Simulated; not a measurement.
Computed results, one entry a study.

## SiC (model cell, started as layered BN type): the cell at rest

The structure is hexagonal, space group P6_3/mmc (No. 194). Conventional cell: a = 3.168 Å, b = 3.168 Å, c = 4.686 Å, α = 90.00°, β = 90.00°, γ = 120.00°. Nearest to Si lie 3 C at 1.83 Å. Nearest to C lie 3 Si at 1.83 Å. Farther neighbours are not listed.

```xyz
4
Lattice="3.1678 0.0000 0.0000 -1.5839 2.7434 0.0000 0.0000 0.0000 4.6860" Properties=species:S:1:pos:R:3 pbc="T T T"
Si    0.0000    1.8289    1.1715
Si    1.5839    0.9145    3.5145
C     1.5839    0.9145    1.1715
C     0.0000    1.8289    3.5145
```

| Property | Result |
| --- | --- |
| method | DFT PBEsol, scalar-relativistic, plane waves, PAW |
| program | unnamed code |
| settings of one run | cutoff 420 eV, 15×15×8 k-mesh, Methfessel-Paxton occupations, smearing width 0.15 eV |
| cost | 4 runs, 4.5 s in all on 4 threads of AMD EPYC 9R45 (Zen 5), shared host (the runs of this entry) |
| notes | The structure was built from a prototype and need not be the compound’s stable phase. The starting cell was built on a prototype and not taken from a measurement, so the phase need not exist. |
| space group after relaxation (within 0.01 Å) | P6_3/mmc |
| lattice constant a | 3.168 Å |
| lattice constant b | 3.168 Å |
| lattice constant c | 4.686 Å |
| volume per atom | 10.2 Å³ |

The forces vanish by symmetry and the pressure is 0.001 GPa, within the tolerances set. The cell now holds 10.18 Å³/atom. The relaxation keeps the symmetry of its start, so it says nothing on stability against lower symmetry.

[Logs are printed without paths, hosts, clocks, repeated set-up lines and the standing remarks that a program may print on its own settings, such as how far it seeks lower states.]

[Hosts, paths, dates, database ids (printed as entryN), source tags and the programs' standing remarks are cut or masked in the printed files.]
